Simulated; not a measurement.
# Calculated records

**Graphene bilayer (AB) in a perpendicular field**

The cell holds 4 atoms: 4 C. Its edges and angles: a = 2.458 Å, b = 2.458 Å, c = 21.331 Å, α = 90.0°, β = 90.0°, γ = 120.0°. Regions: layer 1: graphene, 2 atoms (2 C); layer 2: graphene, 2 atoms (2 C). Vacuum lies along c.

```xyz
4
Lattice="2.4584 0.0000 0.0000 -1.2292 2.1291 0.0000 0.0000 0.0000 21.3307" Properties=species:S:1:pos:R:3
C     1.2292    0.7097    9.0004
C     0.0000    1.4194    9.0000
C     0.0000    0.0000   12.3307
C     1.2292    0.7097   12.3302
```

- method: plane-wave DFT, PBEsol-D3(BJ), built-in PAW (and 11 further levels or steps)
- program: unnamed code
- settings of one run: cutoff 420 eV, 24×24×1 k-mesh, smearing width 0.02585 eV, 2 layers, stack graphene bilayer (AB)
- cost: 19 runs, 11 min in all on 2 threads of Arm Neoverse N1, shared host (the runs of this entry)
- notes: The program’s warnings: xc potential rough in thin density. Across the functionals the thickness runs from 5.34 to 5.42 Å; those runs use a coarser k-mesh, so they are to be compared with each other.
- gap without field: none
- work function, upper face: 4.34 eV
- equivalent conductor thickness, atoms held: 5.01 Å
- equivalent conductor thickness, atoms relaxed: 5.17 Å
- equivalent conductor thickness, LDA: 5.34 Å
- equivalent conductor thickness, PBE: 5.34 Å
- equivalent conductor thickness, r2SCAN: 5.34 Å
- equivalent conductor thickness, HSE06: 5.42 Å

The induced dipole equals that of a perfect conductor 5.01 Å thick, while the outer atoms lie 3.33 Å apart. A gap of 0.18 eV has opened at 0.3 V/Å.

[Logs are printed without paths, hosts, clocks, repeated set-up lines and the standing remarks that a program may print on its own settings, such as how far it seeks lower states.]

[Hosts, paths, dates, database ids (printed as entryN), source tags and the programs' standing remarks are cut or masked in the printed files.]

[Maps of the electrostatic potential energy from the program leave out the sawtooth potential of an applied field or a dipole correction, so their vacuum need not be flat; planar profiles and work functions include it.]
